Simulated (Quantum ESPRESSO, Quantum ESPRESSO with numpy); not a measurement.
## Band extrema and thermoelectric coefficients of Na3SF (invented, antiperovskite type)

How do electrons and holes move in Na3SF (invented, antiperovskite type)? Find the band edges, their curvature and the transport coefficients against doping.

Calculated with Quantum ESPRESSO 7.5; DFT PBEsol, scalar-relativistic, plane waves, GBRV ultrasoft pseudopotentials.

Most raw output is cut from this account.

## Step 1: The starting structure

Symmetry: Pm-3m, No. 221, cubic system. The conventional cell has a = 5.720 Å, b = 5.720 Å, c = 5.720 Å, α = 90.00°, β = 90.00°, γ = 90.00°. F has 12 Na at 4.04 Å nearest. Nearest to S lie 6 Na at 2.86 Å. Nearest to Na lie 2 S at 2.86 Å. Farther neighbours and most contacts between anions are not listed.

## Step 2: A first look on a coarse mesh

A cheap first run: it tells metal from semiconductor and sets the mesh and the occupations of what follows.

Input file probe.in:

```
&control
   calculation = 'scf'
   prefix = 'x'
   outdir = './tmp'
   pseudo_dir = './pseudo'
   tprnfor = .true.
   tstress = .true.
   verbosity = 'high'
/
&system
   ibrav = 0
   nat = 5
   ntyp = 3
   ecutwfc = 45.0
   ecutrho = 270.0
   occupations = 'smearing'
   smearing = 'gaussian'
   degauss = 0.01
/
&electrons
   conv_thr = 1.0d-07
   mixing_beta = 0.7
   electron_maxstep = 100
/
ATOMIC_SPECIES
 F      18.9984  F.upf
 S      32.0600  S.upf
 Na     22.9898  Na.upf
CELL_PARAMETERS angstrom
     5.720000000    0.000000000    0.000000000
     0.000000000    5.720000000    0.000000000
     0.000000000    0.000000000    5.720000000
ATOMIC_POSITIONS crystal
 F      0.000000000   0.000000000   0.000000000
 S      0.500000000   0.500000000   0.500000000
 Na     0.500000000   0.500000000   0.000000000
 Na     0.500000000   0.000000000   0.500000000
 Na     0.000000000   0.500000000   0.500000000
K_POINTS automatic
 4 4 4 0 0 0
```

Command:

```
$ OMP_NUM_THREADS=1 mpirun -n 4 pw.x -nk 4 -in probe.in > probe.out
```

Wall time 12 s (4 MPI ranks of Arm Neoverse V2, shared host); peak memory 0.19 GiB.

Numbers from this step:

```yaml
free_energy: -4874.5202 eV
energy_per_atom: -974.9040 eV
volume_per_atom: 37.43 Å³
pressure: -3.293 GPa
gap_on_the_ground_state_mesh: 1.968 eV
```

The cell starts stretched (-3.3 GPa), and the mesh shows a gap of 1.97 eV.

## Step 3: Relaxing the structure

Gaps and masses hang on the geometry, which is therefore relaxed at this level first.

relax.in, as its differences from probe.in of step 2:

```diff
@@ -1,3 +1,3 @@
 &control
-   calculation = 'scf'
+   calculation = 'vc-relax'
    prefix = 'x'
@@ -7,3 +7,5 @@
    tstress = .true.
-   verbosity = 'high'
+   forc_conv_thr = 2.0d-05
+   etot_conv_thr = 1.0d-07
+   nstep = 40
 /
@@ -15,10 +17,14 @@
    ecutrho = 270.0
-   occupations = 'smearing'
-   smearing = 'gaussian'
-   degauss = 0.01
+   occupations = 'fixed'
+   nbnd = 22
 /
 &electrons
-   conv_thr = 1.0d-07
+   conv_thr = 1.0d-11
    mixing_beta = 0.7
    electron_maxstep = 100
+/
+&ions
+/
+&cell
+   press_conv_thr = 0.1
 /
```

Command:

```
$ OMP_NUM_THREADS=1 mpirun -n 4 pw.x -nk 4 -in relax.in > relax.out
```

Run time: 2 min. Hardware: 4 MPI ranks; peak memory 0.2 GiB; 7.8 min of CPU time.

Step by step:

```csv
step,energy less that of the first step (eV),largest force (eV/Å),volume (Å³)
1,0.0000,0.0000,187.15
2,-0.0633,0.0000,184.03
3,-0.1545,0.0000,179.42
4,-0.2819,0.0000,172.65
5,-0.4478,0.0000,162.82
6,-0.6251,0.0000,148.78
7,-0.6797,0.0000,131.78
8,-0.6885,0.0000,136.71
9,-0.6886,0.0000,136.11
10,-0.6886,0.0000,136.07
11,-0.6833,0.0000,136.07
```

| conventional cell, symmetrised | before | after | change |
| --- | --- | --- | --- |
| a (Å) | 5.720 | 5.143 | -10.1 % |
| b (Å) | 5.720 | 5.143 | -10.1 % |
| c (Å) | 5.720 | 5.143 | -10.1 % |
| volume (Å³/atom) | 37.43 | 27.21 | -27.3 % |

This step gave:

| Property | Result |
| --- | --- |
| free energy | -4875.2035 eV |
| energy per atom | -975.0407 eV |
| volume per atom | 27.21 Å³ |
| pressure | -0.02700 GPa |
| gap on the ground-state mesh | 2.637 eV |

The cell shrank by 27.3 % in volume.

## Step 4: Ground state

The self-consistent density of the unstrained cell, on which its band runs build.

Input file scf.in:

```
&control
   calculation = 'scf'
   prefix = 'x'
   outdir = './tmp'
   pseudo_dir = './pseudo'
   tprnfor = .true.
   tstress = .true.
/
&system
   ibrav = 0
   nat = 5
   ntyp = 3
   ecutwfc = 45.0
   ecutrho = 270.0
   occupations = 'fixed'
   nbnd = 22
/
&electrons
   conv_thr = 1.0d-12
   mixing_beta = 0.7
   electron_maxstep = 100
/
ATOMIC_SPECIES
 F      18.9984  F.upf
 S      32.0600  S.upf
 Na     22.9898  Na.upf
CELL_PARAMETERS angstrom
     5.143499775    0.000000000    0.000000000
     0.000000000    5.143499775    0.000000000
     0.000000000    0.000000000    5.143499775
ATOMIC_POSITIONS crystal
 F      0.000000000   0.000000000   0.000000000
 S      0.500000000   0.500000000   0.500000000
 Na     0.500000000   0.500000000   0.000000000
 Na     0.500000000   0.000000000   0.500000000
 Na     0.000000000   0.500000000   0.500000000
K_POINTS automatic
 4 4 4 0 0 0
```

Command:

```
$ OMP_NUM_THREADS=1 mpirun -n 4 pw.x -nk 4 -in scf.in > scf.out
```

Elapsed: 12 s, on 4 MPI ranks; peak memory 0.16 GiB.

Numbers from this step:

```yaml
pressure: -0.02600 GPa
```

At this level the gap is 2.64 eV on the k-mesh of the self-consistent run, which can miss the band edges.

## Step 5: Bands over the whole zone

A mesh of 10×10×10 points at fixed density shows where the extrema lie and feeds the interpolation.

nscf.in, as its differences from scf.in of step 4:

```diff
@@ -1,3 +1,4 @@
 &control
-   calculation = 'scf'
+  verbosity = 'high'
+   calculation = 'nscf'
    prefix = 'x'
@@ -5,6 +6,5 @@
    pseudo_dir = './pseudo'
-   tprnfor = .true.
-   tstress = .true.
 /
 &system
+  nbnd = 31
    ibrav = 0
@@ -15,5 +15,6 @@
    occupations = 'fixed'
-   nbnd = 22
 /
 &electrons
+  diago_full_acc = .true.
+  diago_thr_init = 1.0d-9
    conv_thr = 1.0d-12
@@ -37,2 +38,2 @@
 K_POINTS automatic
- 4 4 4 0 0 0
+ 10 10 10 0 0 0
```

Command:

```
$ OMP_NUM_THREADS=1 mpirun -n 4 pw.x -nk 4 -in nscf.in > nscf.out
```

Elapsed: 22 s, on 4 MPI ranks; peak memory 0.11 GiB.

Numbers from this step:

```
gap on the band mesh : 2.637 eV
```

## Step 6: Bands along a path

Eigenvalues along a path through the zone show the dispersion between the points of the mesh.

A path through the symmetry points, for the eye.

bands.in, as its differences from nscf.in of step 5:

```diff
@@ -2,3 +2,3 @@
   verbosity = 'high'
-   calculation = 'nscf'
+   calculation = 'bands'
    prefix = 'x'
@@ -37,3 +37,12 @@
  Na     0.000000000   0.500000000   0.500000000
-K_POINTS automatic
- 10 10 10 0 0 0
+K_POINTS crystal
+ 50
+   0.000000000  0.000000000  0.000000000 1
+   0.000000000  0.062500000  0.000000000 1
+   0.000000000  0.125000000  0.000000000 1
+   0.000000000  0.187500000  0.000000000 1
+   0.000000000  0.250000000  0.000000000 1
+   0.000000000  0.312500000  0.000000000 1
+   0.000000000  0.375000000  0.000000000 1
+   0.000000000  0.437500000  0.000000000 1
+      [... 42 more points cut here ...]
```

Command:

```
$ OMP_NUM_THREADS=1 mpirun -n 4 pw.x -nk 4 -in bands.in > bands.out
```

It took 19 s on 4 MPI ranks; peak memory 0.11 GiB.

Electronic bands along the path, in eV, zero at the Fermi or highest occupied level of the dense run; v1 is the highest filled band, c1 the lowest empty one:

```csv
point,v4,v3,v2,v1,c1,c2,c3,c4
Γ,-0.46,0.00,0.00,0.00,2.64,6.25,6.25,8.85
halfway,-0.39,-0.24,-0.06,-0.06,3.30,6.00,6.61,7.81
X,-0.23,-0.23,-0.21,-0.21,4.41,4.97,7.38,7.38
halfway,-0.22,-0.21,-0.15,-0.12,4.83,4.93,6.49,7.36
M,-0.20,-0.20,-0.08,-0.08,4.63,5.87,6.33,6.33
halfway,-0.34,-0.26,-0.10,-0.05,3.81,5.95,6.33,7.66
Γ,-0.46,0.00,0.00,0.00,2.64,6.25,6.25,8.85
halfway,-0.65,-0.16,-0.13,-0.13,4.25,6.15,6.15,6.68
R,-0.74,-0.32,-0.32,-0.32,5.47,5.47,5.47,7.97
halfway,-0.50,-0.27,-0.14,-0.11,4.97,5.39,5.95,7.00
X,-0.23,-0.23,-0.21,-0.21,4.41,4.97,7.38,7.38
jump to R,-0.74,-0.32,-0.32,-0.32,5.47,5.47,5.47,7.97
halfway,-0.49,-0.26,-0.18,-0.18,4.98,5.81,5.81,6.68
M,-0.20,-0.20,-0.08,-0.08,4.63,5.87,6.33,6.33
```

The path shows a direct gap of 2.64 eV (valence top at Γ, conduction bottom at Γ).

## Step 7: Curvature at the band edges

The curvature is taken from levels at small steps around each extremum, in 13 directions and at two step lengths.

bands.in: that of step 6 with these lines changed.

```diff
@@ -38,11 +38,11 @@
 K_POINTS crystal
- 50
+ 106
    0.000000000  0.000000000  0.000000000 1
-   0.000000000  0.062500000  0.000000000 1
-   0.000000000  0.125000000  0.000000000 1
-   0.000000000  0.187500000  0.000000000 1
-   0.000000000  0.250000000  0.000000000 1
-   0.000000000  0.312500000  0.000000000 1
-   0.000000000  0.375000000  0.000000000 1
-   0.000000000  0.437500000  0.000000000 1
-      [... 42 more points cut here ...]
+   0.006548907  0.000000000  0.000000000 1
+   0.000000000  0.006548907  0.000000000 1
+   0.000000000  0.000000000  0.006548907 1
+   0.004630777  0.004630777  0.000000000 1
+   0.004630777 -0.004630777  0.000000000 1
+   0.004630777  0.000000000  0.004630777 1
+   0.004630777  0.000000000 -0.004630777 1
+      [... 98 more points cut here ...]
```

Elapsed: 48 s, on 4 MPI ranks; peak memory 0.11 GiB; 3.2 min of CPU time.

This step gave:

- gap: 2.637 eV
- least direct gap at the extrema: 2.637 eV

Principal masses from central differences at 0.008 and 0.03 1/Å; none where several bands meet, where no mass tensor could be fitted or where the gap at the point is too small for a parabola; 0.04 and 0.08 1/Å away from Γ, extrapolated to zero step, since the plane-wave count jumps with k. Band extrema:

```
      band  point  k1  k2  k3  valleys in the zone  degeneracy  E - E_VBM (eV)  direct gap there (eV)  m1 (m_e)  m2 (m_e)  m3 (m_e)  DOS mass of one valley (m_e)  conductivity mass (m_e)  non-parabolicity (1/eV)
conduction      Γ   0   0   0                    1           1           2.637                  2.637     0.443     0.443     0.443                         0.443                    0.443                        -
   valence      Γ   0   0   0                    1           3               0                  2.637         -         -         -                             -                        -                        -
```

Cartesian directions of the cell. Directional masses, by row:

```
      band  point  branch from the edge  offset from the edge (eV)  m along 100 (m_e)  m along 010 (m_e)  m along 001 (m_e)  m along 110 (m_e)  m along 101 (m_e)  m along 011 (m_e)  m along 111 (m_e)
conduction      Γ                     1                          0              0.443              0.443              0.443              0.443              0.443              0.443              0.443
   valence      Γ                     1                          0               5.48               5.48               5.48               8.09               8.09               8.09               6.98
   valence      Γ                     2                          0               5.48               5.48               5.48               5.49               5.49               5.49               6.98
   valence      Γ                     3                          0              0.844              0.844              0.844              0.803              0.803              0.803              0.791
```

Band alignment, in eV, zero at the valence-band maximum:

```csv
,energy (eV)
conduction Γ,2.64
valence Γ,0.00
valence Γ,0.00
valence Γ,0.00
```

The refined gap is 2.637 eV, within a few meV of the value on the ground-state mesh. The valence top is threefold here, which spin–orbit coupling would split.

## Step 8: Boltzmann transport at constant relaxation time

Boltzmann transport with one relaxation time: doping only moves the chemical potential, and τ drops out of the Seebeck and Hall coefficients.

This step: DFT PBEsol, scalar-relativistic, plane waves, GBRV ultrasoft pseudopotentials (Quantum ESPRESSO with numpy post-processing).

This step gave:

```yaml
hole_density_of_states_mass_at_300_k: 14.2 m_e, all valleys
electron_density_of_states_mass_at_300_k: 0.432 m_e, all valleys; rough where light
gap_used: 2.637 eV
```

Rigid bands, constant relaxation time; rows that the mesh does not resolve are left out; x, y and z agree. Transport, by row, the first 40 of 48 rows:

| T (K) | doping (cm^-3, + holes) | mu - E_VBM (eV) | S x (uV/K) | sigma/tau x (1/(Ω m s)) | kappa_e/tau x (W/(m K s)) | S² sigma/tau x (W/(m K² s)) | R_H, B along z (cm³/C) | Lorenz number (1e-8 V²/K²) | conductivity mass (m_e) | minority/majority carriers | mean S with tau ~ 1/DOS (uV/K) |
| --- | --- | --- | --- | --- | --- | --- | --- | --- | --- | --- | --- |
| 300 | -1.00e21 | 3.322 | -15.2 | 4.59e19 | 3.34e14 | 1.06e10 | -0.00624 | 2.43 | 0.614 | 2.10e-56 | -6 |
| 300 | -3.00e20 | 2.969 | -33.1 | 1.58e19 | 1.13e14 | 1.73e10 | -0.0208 | 2.39 | 0.535 | 6.00e-50 | -19.5 |
| 300 | -1.00e20 | 2.803 | -64.2 | 5.61e18 | 3.87e13 | 2.32e10 | -0.0624 | 2.3 | 0.502 | 1.10e-46 | -37.7 |
| 300 | -3.00e19 | 2.708 | -122.8 | 1.78e18 | 1.12e13 | 2.68e10 | -0.208 | 2.1 | 0.475 | 1.40e-44 | -85 |
| 300 | -1.00e19 | 2.658 | -197.9 | 6.09e17 | 3.61e12 | 2.39e10 | -0.627 | 1.97 | 0.463 | 3.00e-43 | -152.8 |
| 300 | -3.00e18 | 2.619 | -293.4 | 1.85e17 | 1.06e12 | 1.59e10 | -2.09 | 1.91 | 0.456 | 4.60e-42 | -244.2 |
| 300 | -1.00e18 | 2.588 | -385.5 | 6.20e16 | 3.50e11 | 9.22e9 | -6.26 | 1.88 | 0.454 | 4.50e-41 | -335 |
| 300 | -1.00e17 | 2.527 | -582.8 | 6.21e15 | 3.49e10 | 2.11e9 | -62.6 | 1.87 | 0.453 | 4.70e-39 | -531.6 |
| 300 | 1.00e17 | 0.2457 | 1041 | 3.65e14 | 1.81e9 | 3.95e8 | 86.6 | 1.66 | 7.72 | 4.70e-39 | 964.2 |
| 300 | 1.00e18 | 0.1862 | 842.5 | 3.65e15 | 1.81e10 | 2.59e9 | 8.66 | 1.66 | 7.72 | 4.70e-41 | 765.8 |
| 300 | 3.00e18 | 0.1578 | 747.9 | 1.09e16 | 5.44e10 | 6.12e9 | 2.89 | 1.66 | 7.72 | 5.20e-42 | 671.2 |
| 300 | 1.00e19 | 0.1266 | 644.2 | 3.65e16 | 1.81e11 | 1.51e10 | 0.865 | 1.66 | 7.73 | 4.70e-43 | 567.5 |
| 300 | 3.00e19 | 0.0981 | 549.7 | 1.09e17 | 5.43e11 | 3.30e10 | 0.288 | 1.66 | 7.73 | 5.20e-44 | 473.1 |
| 300 | 1.00e20 | 0.0666 | 446.6 | 3.63e17 | 1.80e12 | 7.25e10 | 0.0861 | 1.66 | 7.76 | 4.60e-45 | 370.2 |
| 300 | 3.00e20 | 0.0372 | 353.6 | 1.08e18 | 5.37e12 | 1.35e11 | 0.0284 | 1.65 | 7.82 | 5.00e-46 | 278 |
| 300 | 1.00e21 | 0.0027 | 255.4 | 3.51e18 | 1.73e13 | 2.29e11 | 0.00816 | 1.65 | 8.03 | 3.90e-47 | 182.6 |
| 600 | -1.00e21 | 3.318 | -30.4 | 4.56e19 | 6.52e14 | 4.21e10 | -0.00625 | 2.38 | 0.618 | 6.50e-28 | -11.6 |
| 600 | -3.00e20 | 2.962 | -64.8 | 1.57e19 | 2.13e14 | 6.58e10 | -0.0208 | 2.27 | 0.54 | 2.10e-24 | -39.3 |
| 600 | -1.00e20 | 2.789 | -118.4 | 5.53e18 | 7.01e13 | 7.75e10 | -0.0625 | 2.11 | 0.509 | 1.80e-22 | -79.3 |
| 600 | -3.00e19 | 2.678 | -199.6 | 1.72e18 | 2.04e13 | 6.85e10 | -0.209 | 1.97 | 0.491 | 5.10e-21 | -151.7 |
| 600 | -1.00e19 | 2.606 | -286.2 | 5.82e17 | 6.68e12 | 4.77e10 | -0.626 | 1.91 | 0.484 | 6.20e-20 | -234.8 |
| 600 | -3.00e18 | 2.538 | -387 | 1.76e17 | 1.99e12 | 2.63e10 | -2.09 | 1.89 | 0.481 | 7.70e-19 | -334 |
| 600 | -1.00e18 | 2.48 | -480.7 | 5.87e16 | 6.62e11 | 1.36e10 | -6.27 | 1.88 | 0.48 | 7.10e-18 | -427.3 |
| 600 | -1.00e17 | 2.36 | -678.8 | 5.87e15 | 6.61e10 | 2.70e9 | -62.7 | 1.88 | 0.48 | 7.20e-16 | -625.1 |
| 600 | 1.00e17 | 0.5573 | 1117 | 2.69e14 | 1.81e9 | 3.35e8 | 68 | 1.12 | 10.5 | 7.20e-16 | - |
| 600 | 1.00e18 | 0.4382 | 918.3 | 2.69e15 | 1.81e10 | 2.27e9 | 6.8 | 1.12 | 10.5 | 7.20e-18 | 888.2 |
| 600 | 3.00e18 | 0.3814 | 823.7 | 8.06e15 | 5.44e10 | 5.47e9 | 2.27 | 1.12 | 10.5 | 8.00e-19 | 793.5 |
| 600 | 1.00e19 | 0.3191 | 719.9 | 2.69e16 | 1.81e11 | 1.39e10 | 0.68 | 1.12 | 10.5 | 7.20e-20 | 689.8 |
| 600 | 3.00e19 | 0.2623 | 625.3 | 8.06e16 | 5.44e11 | 3.15e10 | 0.226 | 1.12 | 10.5 | 8.00e-21 | 595.2 |
| 600 | 1.00e20 | 0.1998 | 521.6 | 2.68e17 | 1.81e12 | 7.30e10 | 0.0677 | 1.13 | 10.5 | 7.20e-22 | 491.9 |
| 600 | 3.00e20 | 0.1424 | 427.1 | 8.01e17 | 5.42e12 | 1.46e11 | 0.0224 | 1.13 | 10.6 | 7.90e-23 | 398.4 |
| 600 | 1.00e21 | 0.0781 | 324.1 | 2.63e18 | 1.79e13 | 2.77e11 | 0.00655 | 1.13 | 10.7 | 6.80e-24 | 298.5 |
| 900 | -1.00e21 | 3.311 | -45.4 | 4.52e19 | 9.42e14 | 9.30e10 | -0.00627 | 2.32 | 0.624 | 2.60e-18 | -18.2 |
| 900 | -3.00e20 | 2.95 | -93.5 | 1.54e19 | 2.99e14 | 1.35e11 | -0.0209 | 2.15 | 0.547 | 9.00e-16 | -58.8 |
| 900 | -1.00e20 | 2.764 | -160.2 | 5.42e18 | 9.78e13 | 1.39e11 | -0.0626 | 2 | 0.52 | 2.90e-14 | -115 |
| 900 | -3.00e19 | 2.631 | -250.5 | 1.67e18 | 2.88e13 | 1.05e11 | -0.209 | 1.91 | 0.506 | 5.50e-13 | -199.1 |
| 900 | -1.00e19 | 2.534 | -340.7 | 5.62e17 | 9.52e12 | 6.52e10 | -0.627 | 1.88 | 0.501 | 5.70e-12 | -287.1 |
| 900 | -3.00e18 | 2.436 | -442.9 | 1.69e17 | 2.85e12 | 3.32e10 | -2.09 | 1.87 | 0.5 | 6.70e-11 | -388.4 |
| 900 | -1.00e18 | 2.35 | -537 | 5.64e16 | 9.48e11 | 1.63e10 | -6.27 | 1.87 | 0.499 | 6.20e-10 | -482.3 |
| 900 | -1.00e17 | 2.171 | -735.3 | 5.65e15 | 9.48e10 | 3.05e9 | -62.7 | 1.87 | 0.499 | 6.20e-8 | -680.4 |

Mean of the diagonal. The Seebeck coefficient by p-type doping:

```
p-type doping (cm^-3)  300 K (μV/K)  600 K (μV/K)  900 K (μV/K)
               1.0e17          1041          1117          1148
               1.0e18           842           918           950
               3.0e18           748           824           855
               1.0e19           644           720           752
               3.0e19           550           625           657
               1.0e20           447           522           553
               3.0e20           354           427           458
               1.0e21           255           324           355
```

The density of states has structure finer than the step of the table below, so its rows give means over 0.2 eV, whole bins alone (the curve runs from -1.5 to 4.12 eV). Peaks (eV: height): -0.92: 14.3, -0.14: 35.0, -0.10: 34.1.

Density of states against energy, zero at the valence-band maximum; means over each step:

energy (eV), density of states (states/eV/cell) and a bar:
```
     -1.2        0.0 
     -1.0        4.5 ######
     -0.8        9.3 ###########
     -0.6        6.2 ########
     -0.4        8.0 ##########
     -0.2       24.5 ##############################
      0.0        7.5 #########
      0.2        0.0 
      0.4        0.0 
      0.6        0.0 
      0.8        0.0 
      1.0        0.0 
      1.2        0.0 
      1.4        0.0 
      1.6        0.0 
      1.8        0.0 
      2.0        0.0 
      2.2        0.0 
      2.4        0.0 
      2.6        0.0 
      2.8        0.1 
      3.0        0.2 
      3.2        0.3 
      3.4        0.4 
      3.6        0.5 #
      3.8        0.6 #
      4.0        0.7 #
```

Settings: bands on 10×10×10 points, 416 star functions (5 a point), sums on 70×70×70; no shift of the gap.

The thermal density-of-states mass of electrons, 0.43 mₑ, agrees with 0.44 mₑ from the curvature and the valley count.

## Step 9: Results

```
gap                                                      : 2.637 eV, direct
valence-band maximum                                     : Γ
conduction-band minimum                                  : Γ
electron masses (mₑ)                                     : 0.443, 0.443, 0.443
hole masses along [100], from the top branch down (mₑ)   : 5.48, 5.48, 0.844
hole masses along [111], from the top branch down (mₑ)   : 6.98, 6.98, 0.791
Seebeck coefficient at 300 K, n-type 1e19 cm⁻³ (x, y, z) : -198, -198, -198 µV/K
Seebeck coefficient at 300 K, p-type 1e19 cm⁻³ (x, y, z) : 644, 644, 644 µV/K
```

Na3SF (invented, antiperovskite type) has a direct gap of 2.64 eV at this level, from Γ to Γ, with conductivity masses of 0.44 mₑ (from the curvature) for electrons and 7.7 mₑ (thermal average) for holes. The conduction valley is nearly isotropic. The valence top is 3-fold degenerate, so holes have several branches whose masses depend on direction. At 1e20 cm⁻³ and 300 K the power factor over τ is larger for holes, by a factor of 3.1; equal relaxation times are assumed, which favours heavy bands. Between 1e17 and 1e18 cm⁻³ the Seebeck coefficient of holes falls by 198 µV/K, the (k/e) ln 10 = 198 µV/K a decade of a non-degenerate gas. Holes this heavy tend to trap themselves as small polarons, for which band transport fails. Semilocal functionals usually give gaps that are too small, and light masses that are too light along with them. The structure was built on a prototype and is not known to exist; its stability against other structures was not tested. A zone-centre mode is imaginary: this structure is unstable and would distort. Without spin–orbit coupling the valence top is threefold; the coupling would split off one band and change the heavy-hole masses.

[Launcher and loader lines and one remark on files are left out of these logs.]

[Logs are printed without paths, hosts, clocks, repeated set-up lines and the standing remarks that a program may print on its own settings, such as how far it seeks lower states.]

[Hosts, paths, dates, database ids (printed as entryN), source tags and the programs' standing remarks are cut or masked in the printed files.]
